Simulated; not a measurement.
# How Sb (Antimony, Pm-3m) expands on warming

Wanted: α(T), C_P(T) and B(T) of Sb (Antimony) in the quasi-harmonic approximation.

Calculated with an electronic-structure code; DFT LDA, scalar-relativistic, plane waves, PAW.

This is not the structure that Sb takes at ambient pressure and room temperature (space group No. 166); it is a model or a phase of other conditions.

### 1. Set-up

It takes space group Pm-3m (No. 221, cubic). Conventional cell: a = 3.160 Å, b = 3.160 Å, c = 3.160 Å, α = 90.00°, β = 90.00°, γ = 90.00°. Sb has 6 Sb at 3.16 Å nearest.

### 2. Probe on a coarse mesh

A cheap single point shows whether the cell is a metal or an insulator and how far it is from rest; that sets the k-mesh and the occupations of what follows.

The input, input.yaml:

```yaml
crystal:
  lattice:
    - [3.16, 0.0, 0.0]
    - [0.0, 3.16, 0.0]
    - [0.0, 0.0, 3.16]
  atoms:
    - { symbol: Sb, position: [0.0, 0.0, 0.0] }
kpoints:
  mp_grid: { grid: [6, 6, 6] }
hamiltonian:
  xc: lda
scf:
  occupations: { method: gaussian, width: 0.1 }
output:
  forces: true
  stress: true
  eigenvalues: true
```

Run with:

```sh
dft run input.yaml --threads 4 --pin off --max-ram 8192MiB --backend cpu --events-out ev --progress --plain --runs-dir out
```

Numbers of over 12 decimals in the logs are rounded to 6 here.

The program printed:

```text
Engine: dft, aarch64-unknown-linux-gnu
Pseudopotentials: kind: paw
Pseudopotential: Sb, paw, valence charge 15, recommended cutoff 420 eV (normal), Sb.paw
Functional definition: SPW92
  exchange = slater_x
  correlation = pw_c
Crystal: 1 atoms, lattice volume = 31.554 Å³
Basis set: ecut = 420 eV, 619 PW (Γ)
Bands: 12, of which v1, the nominal top of the filled ones, is band 8 counted from 1 (7 counted from 0)
Symmetry: 48 space group operations
Space group: Pm-3m (ITA 221), of the structure as read, at distance tolerance 3.2e-5 Å
k-points: 20 of 216
Non-local potential: Sb, projectors of the file, l = 0: 2, l = 1: 2, l = 2: 2, l = 3: 2
PAW form: soft (Blöchl's): semilocal exchange-correlation on the pseudo side does not see the compensation charge
PAW frozen core: Sb, regenerated for the run's functional, and the local potential with it (the file was generated under x = pbe(κ = 0.804, μ = 0.219515), c = pbe(β = 0.066725))
PAW one-centre angular grid: Sb, 590 points (default); XC on 64 Gauss nodes
Initial density: superposition of atomic densities (neutral atoms: chi_scale 0, normalization atom), corrected by the library's trained network
Initial wavefunctions: pseudopotential atomic-orbital guess
Functional: x = slater, c = lda
SCF iter   1: F=—  HF=-6335.766889 eV  |F-HF|=—  |Δ(HF+E_count)|=         —  Δρ=6.71e-3  dr2=6.12e-3  ethr=1.77e-3  ⟨swp⟩=5.3  Hψ=1455  notcnv=0
preconditioner: auto → none  [insulator: Δε(μ)=0.222 eV  Ē_g=11.968 eV  σ=0.100 eV  W_gap=0.88  n_scr=6 (ndim 8)  ℏωp=14.8 eV  f_vac=0.004  D(μ)=0.41/eV (n_scr^D=0)  ε∞_Penn≈2.5]
SCF iter   2: F=—  HF=-6335.763733 eV  |F-HF|=—  |Δ(HF+E_count)|=   3.16e-3  Δρ=2.87e-3  dr2=1.11e-3  ethr=4.08e-5  ⟨swp⟩=1.7  Hψ=422  notcnv=0
SCF iter   3: F=—  HF=-6335.763338 eV  |F-HF|=—  |Δ(HF+E_count)|=   3.95e-4  Δρ=1.15e-4  dr2=3.52e-6  ethr=7.43e-6  ⟨swp⟩=2.1  Hψ=383  notcnv=0
SCF iter   4: F=—  HF=-6335.763340 eV  |F-HF|=—  |Δ(HF+E_count)|=   2.04e-6  Δρ=9.32e-5  dr2=1.55e-6  ethr=2.35e-8  ⟨swp⟩=2.0  Hψ=383  notcnv=0
iter 5 did not close the SCF: its close was put off for the readings that it lacked (scf_convergence_deferred on its scf_iter line)
SCF iter   5: F=-6335.763339 eV  HF=-6335.763339 eV  |F-HF|=7.91e-8  |Δ(HF+E_count)|=   9.70e-7  Δρ=2.30e-5  dr2=7.88e-8  ethr=1.03e-8  ⟨swp⟩=2.0  Hψ=362  notcnv=0
SCF iter   6: F=-6335.763339 eV  HF=-6335.763339 eV  |F-HF|=2.05e-9  |Δ(HF+E_count)|=   4.52e-8  Δρ=3.77e-6  dr2=2.01e-9  ethr=5.25e-10  ⟨swp⟩=4.9  Hψ=1130  notcnv=0
SCF 1 converged in 6 iterations: F = -6335.763339 eV  dr2 = 2.01e-9
  greatest PAW one-centre occupation: 0.998 electrons in one spin orbital (limit 2), on the Sb atom at site 0 (counted from 0), in its partial waves of l = 2
SCF converged after 6 iterations
Free energy (F): -6335.763339 eV
Harris-Foulkes:  -6335.763339 eV  (|F-HF|=2.05e-9)
Internal energy: -6335.761203 eV  (E = F + TS)
E sigma→0 (E₀):  -6335.762271 eV
Entropy (-TS):   -0.002136 eV (-2.136 meV/atom)
Fermi energy:    9.018715 eV
--- Per-component energies (eV) ---
  E_band       = -181.436398
  E_kinetic    = 207.308759
  E_local      = -1619.309877  (includes V_loc(G=0)·N_el)
  E_nonlocal   = 365.782866
  E_hartree    = 727.931282
  E_xc         = -137.528802
  E_vxc        = -96.865351  (∫ρ·V_xc dr)
  E_paw        = -4425.976165  (= ΣΔE_a)
  E_vpaw       = -494.216988  (= ΣTr[D̂ρ^β])
  E_aug_tail   = -0.000002  (compensation charges beyond the density's cutoff)
  E_ewald      = -1454.528087
  E_core_change = 0.558824  (= ΣΔE_core)
  E_smearing   = -0.002136  (= −TS)
  E_closure    = -0.000000  (closes the sum)
  Σ components = -6335.763339   (vs F -6335.763339, Δ=0.00e0)
--- Forces (eV/Å), atoms counted from 1 ---
  atom   1  Sb    -0.00000000     0.00000000     0.00000000
  max |Σ_I F_I| component: 3.45e-31 eV/Å
--- Stress (GPa, compression-positive) ---
       -4.831787      -0.000000      -0.000000
        0.000000      -4.831787       0.000000
       -0.000000       0.000000      -4.831787
  P = ⅓ Tr σ = -4.8318 GPa (-48.318 kbar)
--- Band table (eV; the first three rows and the last of 20) ---
  k-point 0: bands = [... 4 lower, -19.9956, -3.1872, 11.9049, 11.9049, 11.9049, 15.9799, 15.9799, 16.6312]
  k-point 1: bands = [... 4 lower, -19.9949, -2.8143, 8.8727, 12.2590, 12.2590, 16.3072, 16.7396, 19.9177]
  k-point 2: bands = [... 4 lower, -19.9935, -1.8019, 5.3472, 13.1289, 13.1289, 17.2519, 17.7846, 21.9672]
  k-point 19: bands = [... 4 lower, -19.9339, 3.8096, 7.3261, 7.3261, 7.3261, 13.8482, 13.8482, 13.8482]
```

Elapsed: 0.87 s, on 4 threads of Arm Neoverse V1, shared host; peak memory 0.25 GiB; 1.3 s of CPU time.

In the SCF lines HF is the Harris–Foulkes energy and dr2 the Hartree energy of the density residual, in eV; the loop may stop once dr2 is under the threshold and the program's other checks hold. Hψ counts applications of the Hamiltonian.

Numbers from this step:

| Item | Value |
| --- | --- |
| pressure | -4.832 GPa |
| volume per atom | 31.55 Å³ |
| gap on the k-mesh | 0 eV |

The start is under -4.8 GPa at this level and looks like a metal on this mesh.

### 3. Finding the static equilibrium

The vibrations must be taken about the equilibrium of this functional, not about the starting cell, so the structure is relaxed.

input.yaml, the sections that differ from step 2:

```yaml
kpoints:
  mp_grid: { grid: [14, 14, 14] }
relax:
  adjacent_minimum: "off"
  f_tol: 0.005
  max_steps: 80
  cell: { stress_tol: 0.05 }
# crystal, hamiltonian, scf, output: as in step 2
```

The program printed:

```text
[...]
Crystal: 1 atoms, lattice volume = 31.554 Å³
Basis set: ecut = 420 eV, 619 PW (Γ)
Bands: 12, of which v1, the nominal top of the filled ones, is band 8 counted from 1 (7 counted from 0)
Symmetry: 48 space group operations
[...]
k-points: 120 of 2744
[...]
SCF iter   1: F=—  HF=-6335.732619 eV  |F-HF|=—  |Δ(HF+E_count)|=         —  Δρ=6.01e-3  dr2=4.48e-3  ethr=1.77e-3  ⟨swp⟩=5.2  Hψ=8550  notcnv=0
[...]
SCF iter   6: F=-6335.729609 eV  HF=-6335.729609 eV  |F-HF|=6.07e-8  |Δ(HF+E_count)|=   7.58e-8  Δρ=1.56e-5  dr2=5.38e-8  ethr=6.67e-10  ⟨swp⟩=6.3  Hψ=5977  notcnv=0
SCF 1 converged in 6 iterations: F = -6335.729609 eV  dr2 = 5.38e-8
[...]
relax step   1: F+E_penalty+E_count = -6335.72960858 eV  Δ(F+E_penalty+E_count) = +0.000e0 eV  max|allowed force component| = 0.000e0 eV/Å  Δτ_max = 0.0000 Å  P = -5.740 GPa  Ω = 31.554 Å³  (6 SCF iters, dr2 threshold 1.00e-7 eV, accepted)
Crystal: 1 atoms, lattice volume = 27.161 Å³
Basis set: ecut = 420 eV, 515 PW (Γ)
[...]
iter 1 solved again at ethr=2.69e-5 eV; its pass at ethr=3.10e-3 eV (dr2=4.04e-3 eV) is discarded
[...]
SCF iter   5: F=-6335.791247 eV  HF=-6335.791247 eV  |F-HF|=7.82e-11  |Δ(HF+E_count)|=   2.00e-7  Δρ=3.84e-6  dr2=1.61e-9  ethr=6.67e-10  ⟨swp⟩=5.9  Hψ=6754  notcnv=0
SCF 2 converged in 5 iterations: F = -6335.791247 eV  dr2 = 1.61e-9
relax step   2: F+E_penalty+E_count = -6335.79124680 eV  Δ(F+E_penalty+E_count) = -6.164e-2 eV  max|allowed force component| = 0.000e0 eV/Å  Δτ_max = 0.0000 Å  P = +2.423 GPa  Ω = 27.161 Å³  energy of the carried Pulay correction = +9.702e-4 eV  (5 SCF iters, dr2 threshold 1.00e-7 eV, accepted)
Crystal: 1 atoms, lattice volume = 28.332 Å³
[...]
SCF iter   4: F=-6335.797793 eV  HF=-6335.797793 eV  |F-HF|=1.76e-8  |Δ(HF+E_count)|=   1.88e-7  Δρ=6.88e-6  dr2=1.43e-8  ethr=6.67e-10  ⟨swp⟩=6.2  Hψ=7033  notcnv=0
SCF 3 converged in 4 iterations: F = -6335.797793 eV  dr2 = 1.43e-8
relax step   3: F+E_penalty+E_count = -6335.79779271 eV  Δ(F+E_penalty+E_count) = -6.546e-3 eV  max|allowed force component| = 0.000e0 eV/Å  Δτ_max = 0.0000 Å  P = -0.449 GPa  Ω = 28.332 Å³  energy of the carried Pulay correction = +6.977e-4 eV  (4 SCF iters, dr2 threshold 1.00e-7 eV, accepted)
[...]
relax step   4: F+E_penalty+E_count = -6335.79811922 eV  Δ(F+E_penalty+E_count) = -3.265e-4 eV  max|allowed force component| = 0.000e0 eV/Å  Δτ_max = 0.0000 Å  P = -0.027 GPa  Ω = 28.142 Å³  energy of the carried Pulay correction = +7.411e-4 eV  (3 SCF iters, dr2 threshold 1.00e-7 eV, accepted)
[...]
SCF iter   5: F=-6335.797369 eV  HF=-6335.797369 eV  |F-HF|=1.82e-12  |Δ(HF+E_count)|=  3.27e-11  Δρ=1.10e-7  dr2=2.62e-12  ethr=1.00e-12  ⟨swp⟩=5.8  Hψ=5328  notcnv=0
SCF 5 converged in 5 iterations: F = -6335.797369 eV  dr2 = 2.62e-12
relax step   5: F+E_penalty+E_count = -6335.79736928 eV  Δ(F+E_penalty+E_count) = +7.499e-4 eV  max|allowed force component| = 0.000e0 eV/Å  Δτ_max = 0.0000 Å  P = -0.031 GPa  Ω = 28.142 Å³  stress off target by 3.13e-2 GPa  SCF on the basis re-selected at this cell (its energy is not comparable with the rows above)  (5 SCF iters)
basis re-selected at this cell: Δ(F+E_penalty+E_count) = +7.499e-4 eV, ΔP = -0.005 GPa vs the last step (what re-selecting the basis moved, of the pressure what is left beyond the Pulay correction that the steps carried, after the strain that the cell walked since its last selection, with what the two solves' SCF thresholds leave and, on support functions, any second-order correction that the steps lacked; it is no measure of the basis error at this ecutwfc). This SCF's stress stands 3.13e-2 GPa from its target on what of the cell is left free (relax.cell.stress_tol is 5.00e-2 GPa) and its largest allowed force component is 0.00e0 eV/Å (relax.f_tol is 5.00e-3 eV/Å): [rest of the remark cut]
SCF converged after 5 iterations
Free energy (F): -6335.797369 eV
[...]
Internal energy: -6335.793646 eV  (E = F + TS)
E sigma→0 (E₀):  -6335.795508 eV
Entropy (-TS):   -0.003723 eV (-3.723 meV/atom)
Fermi energy:    10.498564 eV
[...]
--- Stress (GPa, compression-positive) ---
       -0.031284      -0.000000      -0.000000
       -0.000000      -0.031284       0.000000
       -0.000000       0.000000      -0.031284
  P = ⅓ Tr σ = -0.0313 GPa (-0.313 kbar)
--- Band table (eV; the first three rows and the last of 120) ---
  k-point 0: bands = [... 4 lower, -18.3759, -2.3250, 13.9357, 13.9357, 13.9357, 17.8837, 17.8837, 19.0898]
  k-point 1: bands = [... 4 lower, -18.3757, -2.2467, 12.9449, 14.0140, 14.0140, 17.9475, 18.4667, 19.6910]
  k-point 2: bands = [... 4 lower, -18.3751, -2.0134, 11.1510, 14.2432, 14.2432, 18.1389, 18.8639, 21.6613]
  k-point 119: bands = [... 4 lower, -18.2901, 6.1899, 8.8391, 8.8391, 8.8391, 15.4567, 15.4567, 15.4567]
--- Relaxed structure (4 steps of the walk, 4 accepted, 1 SCFs on fresh bases) ---
  F+E_penalty+E_count = -6335.79736928 eV   max|allowed force component| = 0.000e0 eV/Å   (the final SCF, on the basis selected at the relaxed cell)
  cell:  # Å, volume = 28.1419 Å³
    - [3.041709, 0, 0]
    - [0, 3.041709, 0.0]
    - [0, 0.0, 3.041709]
  atoms:
    - { symbol: Sb, position: [0.0, 0.0, 0.0] }
```

Wall time 4.2 s (4 threads); peak memory 0.34 GiB; 15 s of CPU time.

The steps of the relaxation:

| step | energy less that of the first step (eV) | largest force component (eV/Å) | pressure (GPa) | volume (Å³) |
| --- | --- | --- | --- | --- |
| 1 | 0.0000 | 0.0000 | -5.74 | 31.55 |
| 2 | -0.0616 | 0.0000 | 2.42 | 27.16 |
| 3 | -0.0682 | 0.0000 | -0.45 | 28.33 |
| 4 | -0.0685 | 0.0000 | -0.03 | 28.14 |
| 5* | -0.0678 | 0.0000 | -0.03 | 28.14 |

Relaxation steps marked * repeat the geometry before them on a plane-wave basis chosen anew for their cell, so energy and pressure can jump there.

| conventional cell, symmetrised | before | after | change |
| --- | --- | --- | --- |
| a (Å) | 3.160 | 3.042 | -3.7 % |
| b (Å) | 3.160 | 3.042 | -3.7 % |
| c (Å) | 3.160 | 3.042 | -3.7 % |
| volume (Å³/atom) | 31.55 | 28.14 | -10.8 % |

The relaxed structure:

```cif
data_structure
_symmetry_space_group_name_H-M 'P 1'
_symmetry_Int_Tables_number 1
_cell_length_a 3.0417
_cell_length_b 3.0417
_cell_length_c 3.0417
_cell_angle_alpha 90.000
_cell_angle_beta 90.000
_cell_angle_gamma 90.000
_cell_volume 28.14
loop_
_atom_site_label
_atom_site_type_symbol
_atom_site_fract_x
_atom_site_fract_y
_atom_site_fract_z
_atom_site_occupancy
Sb1 Sb 0.00000 0.00000 0.00000 1
```

This step gave:

| Quantity | Value |
| --- | --- |
| pressure | -0.03128 GPa |
| volume per atom | 28.14 Å³ |

The relaxation ends with a pressure of -0.03 GPa.

### 4. Other settings for the ground state

One run with other settings shows how much the ground state depends on them.

This step: DFT LDA, scalar-relativistic, plane waves, PAW; settings changed.

input.yaml, the sections that differ from step 3:

```yaml
scf:
  occupations: { method: cold, width: 0.001 }
output:
  forces: true
  eigenvalues: true
  stress: true
basis:
  ecutwfc: "40.4 Ry"
# crystal, kpoints, hamiltonian, relax: as in step 3
```

The program printed:

```text
[...]
Crystal: 1 atoms, lattice volume = 31.554 Å³
Basis set: ecut = 549.670002 eV, 925 PW (Γ)
Bands: 12, of which v1, the nominal top of the filled ones, is band 8 counted from 1 (7 counted from 0)
Symmetry: 48 space group operations
[...]
k-points: 120 of 2744
[...]
SCF iter   1: F=—  HF=-6335.731996 eV  |F-HF|=—  |Δ(HF+E_count)|=         —  Δρ=6.08e-3  dr2=4.60e-3  ethr=1.77e-3  ⟨swp⟩=6.3  Hψ=9233  notcnv=0
[...]
SCF iter   5: F=-6335.728878 eV  HF=-6335.728878 eV  |F-HF|=1.13e-9  |Δ(HF+E_count)|=   3.64e-7  S|Δr|=    0.00e0  Δρ=2.24e-6  dr2=1.72e-9  ethr=6.67e-10  ⟨swp⟩=6.5  Hψ=6639  notcnv=0
SCF 1 converged in 5 iterations: F = -6335.728878 eV  dr2 = 1.72e-9
[...]
relax step   1: F+E_penalty+E_count = -6335.72887819 eV  Δ(F+E_penalty+E_count) = +0.000e0 eV  max|allowed force component| = 0.000e0 eV/Å  Δτ_max = 0.0000 Å  P = -5.692 GPa  Ω = 31.554 Å³  (5 SCF iters, dr2 threshold 1.00e-7 eV, accepted)
Crystal: 1 atoms, lattice volume = 27.161 Å³
Basis set: ecut = 549.670002 eV, 799 PW (Γ)
[...]
SCF iter   5: F=-6335.789888 eV  HF=-6335.789888 eV  |F-HF|=1.95e-10  |Δ(HF+E_count)|=   1.86e-7  S|Δr|=    0.00e0  Δρ=4.41e-6  dr2=2.24e-9  ethr=6.67e-10  ⟨swp⟩=5.9  Hψ=6747  notcnv=0
SCF 2 converged in 5 iterations: F = -6335.789888 eV  dr2 = 2.24e-9
relax step   2: F+E_penalty+E_count = -6335.78988795 eV  Δ(F+E_penalty+E_count) = -6.101e-2 eV  max|allowed force component| = 0.000e0 eV/Å  Δτ_max = 0.0000 Å  P = +2.410 GPa  Ω = 27.161 Å³  energy of the carried Pulay correction = +9.903e-5 eV  (5 SCF iters, dr2 threshold 1.00e-7 eV, accepted)
Crystal: 1 atoms, lattice volume = 28.334 Å³
[...]
SCF iter   4: F=-6335.796487 eV  HF=-6335.796487 eV  |F-HF|=2.35e-8  |Δ(HF+E_count)|=   1.85e-7  S|Δr|=    0.00e0  Δρ=7.86e-6  dr2=1.99e-8  ethr=6.67e-10  ⟨swp⟩=5.1  Hψ=4970  notcnv=0
SCF 3 converged in 4 iterations: F = -6335.796487 eV  dr2 = 1.99e-8
relax step   3: F+E_penalty+E_count = -6335.79648725 eV  Δ(F+E_penalty+E_count) = -6.599e-3 eV  max|allowed force component| = 0.000e0 eV/Å  Δτ_max = 0.0000 Å  P = -0.514 GPa  Ω = 28.334 Å³  energy of the carried Pulay correction = +7.116e-5 eV  (4 SCF iters, dr2 threshold 1.00e-7 eV, accepted)
[...]
relax step   4: F+E_penalty+E_count = -6335.79684192 eV  Δ(F+E_penalty+E_count) = -3.547e-4 eV  max|allowed force component| = 0.000e0 eV/Å  Δτ_max = 0.0000 Å  P = -0.007 GPa  Ω = 28.121 Å³  energy of the carried Pulay correction = +7.615e-5 eV  (3 SCF iters, dr2 threshold 1.00e-7 eV, accepted)
[...]
SCF iter   5: F=-6335.796720 eV  HF=-6335.796720 eV  |F-HF|=0.00e0  |Δ(HF+E_count)|=  1.46e-11  S|Δr|=    0.00e0  Δρ=3.73e-8  dr2=2.44e-13  ethr=1.00e-12  ⟨swp⟩=5.8  Hψ=5069  notcnv=0
SCF 5 converged in 5 iterations: F = -6335.796720 eV  dr2 = 2.44e-13
relax step   5: F+E_penalty+E_count = -6335.79672008 eV  Δ(F+E_penalty+E_count) = +1.218e-4 eV  max|allowed force component| = 0.000e0 eV/Å  Δτ_max = 0.0000 Å  P = -0.003 GPa  Ω = 28.121 Å³  stress off target by 2.96e-3 GPa  SCF on the basis re-selected at this cell (its energy is not comparable with the rows above)  (5 SCF iters)
[...]
SCF converged after 5 iterations
Stability not checked: this state was not tested for a lower state beside it, because cold or Methfessel-Paxton smearing, or corrected tetrahedra, fill the levels in a way that the test cannot read (fill_not_monotonic; see scf.lower_state_search)
Free energy (F): -6335.796720 eV
[...]
Internal energy: -6335.796719 eV  (E = F + TS)
E sigma→0 (E₀):  -6335.796720 eV
Entropy (-TS):   -0.000001 eV (-0.001 meV/atom)
Fermi energy:    10.501553 eV
[...]
--- Stress (GPa, compression-positive) ---
       -0.002962       0.000000      -0.000000
        0.000000      -0.002962       0.000000
       -0.000000       0.000000      -0.002962
  P = ⅓ Tr σ = -0.0030 GPa (-0.030 kbar)
--- Band table (eV; the first three rows and the last of 120) ---
  k-point 0: bands = [... 4 lower, -18.3660, -2.3186, 13.9490, 13.9490, 13.9490, 17.8965, 17.8965, 19.1068]
  k-point 1: bands = [... 4 lower, -18.3658, -2.2402, 12.9577, 14.0274, 14.0274, 17.9603, 18.4805, 19.7077]
  k-point 2: bands = [... 4 lower, -18.3651, -2.0067, 11.1628, 14.2570, 14.2570, 18.1517, 18.8788, 21.6779]
  k-point 119: bands = [... 4 lower, -18.2799, 6.2075, 8.8495, 8.8495, 8.8495, 15.4676, 15.4676, 15.4676]
--- Relaxed structure (4 steps of the walk, 4 accepted, 1 SCFs on fresh bases) ---
[...]
cell:  # Å, volume = 28.1207 Å³
    - [3.040947, 0, 0]
    - [0, 3.040947, 0.0]
    - [0, 0.0, 3.040947]
  atoms:
    - { symbol: Sb, position: [0.0, 0.0, 0.0] }
```

The job ended after 5.8 s (4 threads; peak memory 0.37 GiB; 21 s of CPU time).

Step by step:

| step | energy less that of the first step (eV) | largest force component (eV/Å) | pressure (GPa) | volume (Å³) |
| --- | --- | --- | --- | --- |
| 1 | 0.0000 | 0.0000 | -5.69 | 31.55 |
| 2 | -0.0610 | 0.0000 | 2.41 | 27.16 |
| 3 | -0.0676 | 0.0000 | -0.51 | 28.33 |
| 4 | -0.0680 | 0.0000 | -0.01 | 28.12 |
| 5* | -0.0678 | 0.0000 | 0.00 | 28.12 |

Relaxation steps marked * repeat the geometry before them on a plane-wave basis chosen anew for their cell, so energy and pressure can jump there.

| conventional cell, symmetrised | before | after | change |
| --- | --- | --- | --- |
| a (Å) | 3.160 | 3.041 | -3.8 % |
| b (Å) | 3.160 | 3.041 | -3.8 % |
| c (Å) | 3.160 | 3.041 | -3.8 % |
| volume (Å³/atom) | 31.55 | 28.12 | -10.9 % |

Final coordinates:

```
Sb
1.0
     3.04095    0.00000    0.00000
     0.00000    3.04095    0.00000
     0.00000    0.00000    3.04095
Sb
1
Direct
  0.00000 0.00000 0.00000
```

This step gave:

```
pressure        : -0.002962 GPa
volume per atom : 28.12 Å³
```

The relaxation ends with a pressure of 0.00 GPa.

[end of part 1 of 3]

[Logs are printed without paths, hosts, clocks, repeated set-up lines and the standing remarks that a program may print on its own settings, such as how far it seeks lower states.]

[Hosts, paths, dates, database ids (printed as entryN), source tags and the programs' standing remarks are cut or masked in the printed files.]

[A step with changed settings may run another functional than the one named; its input shows which.]
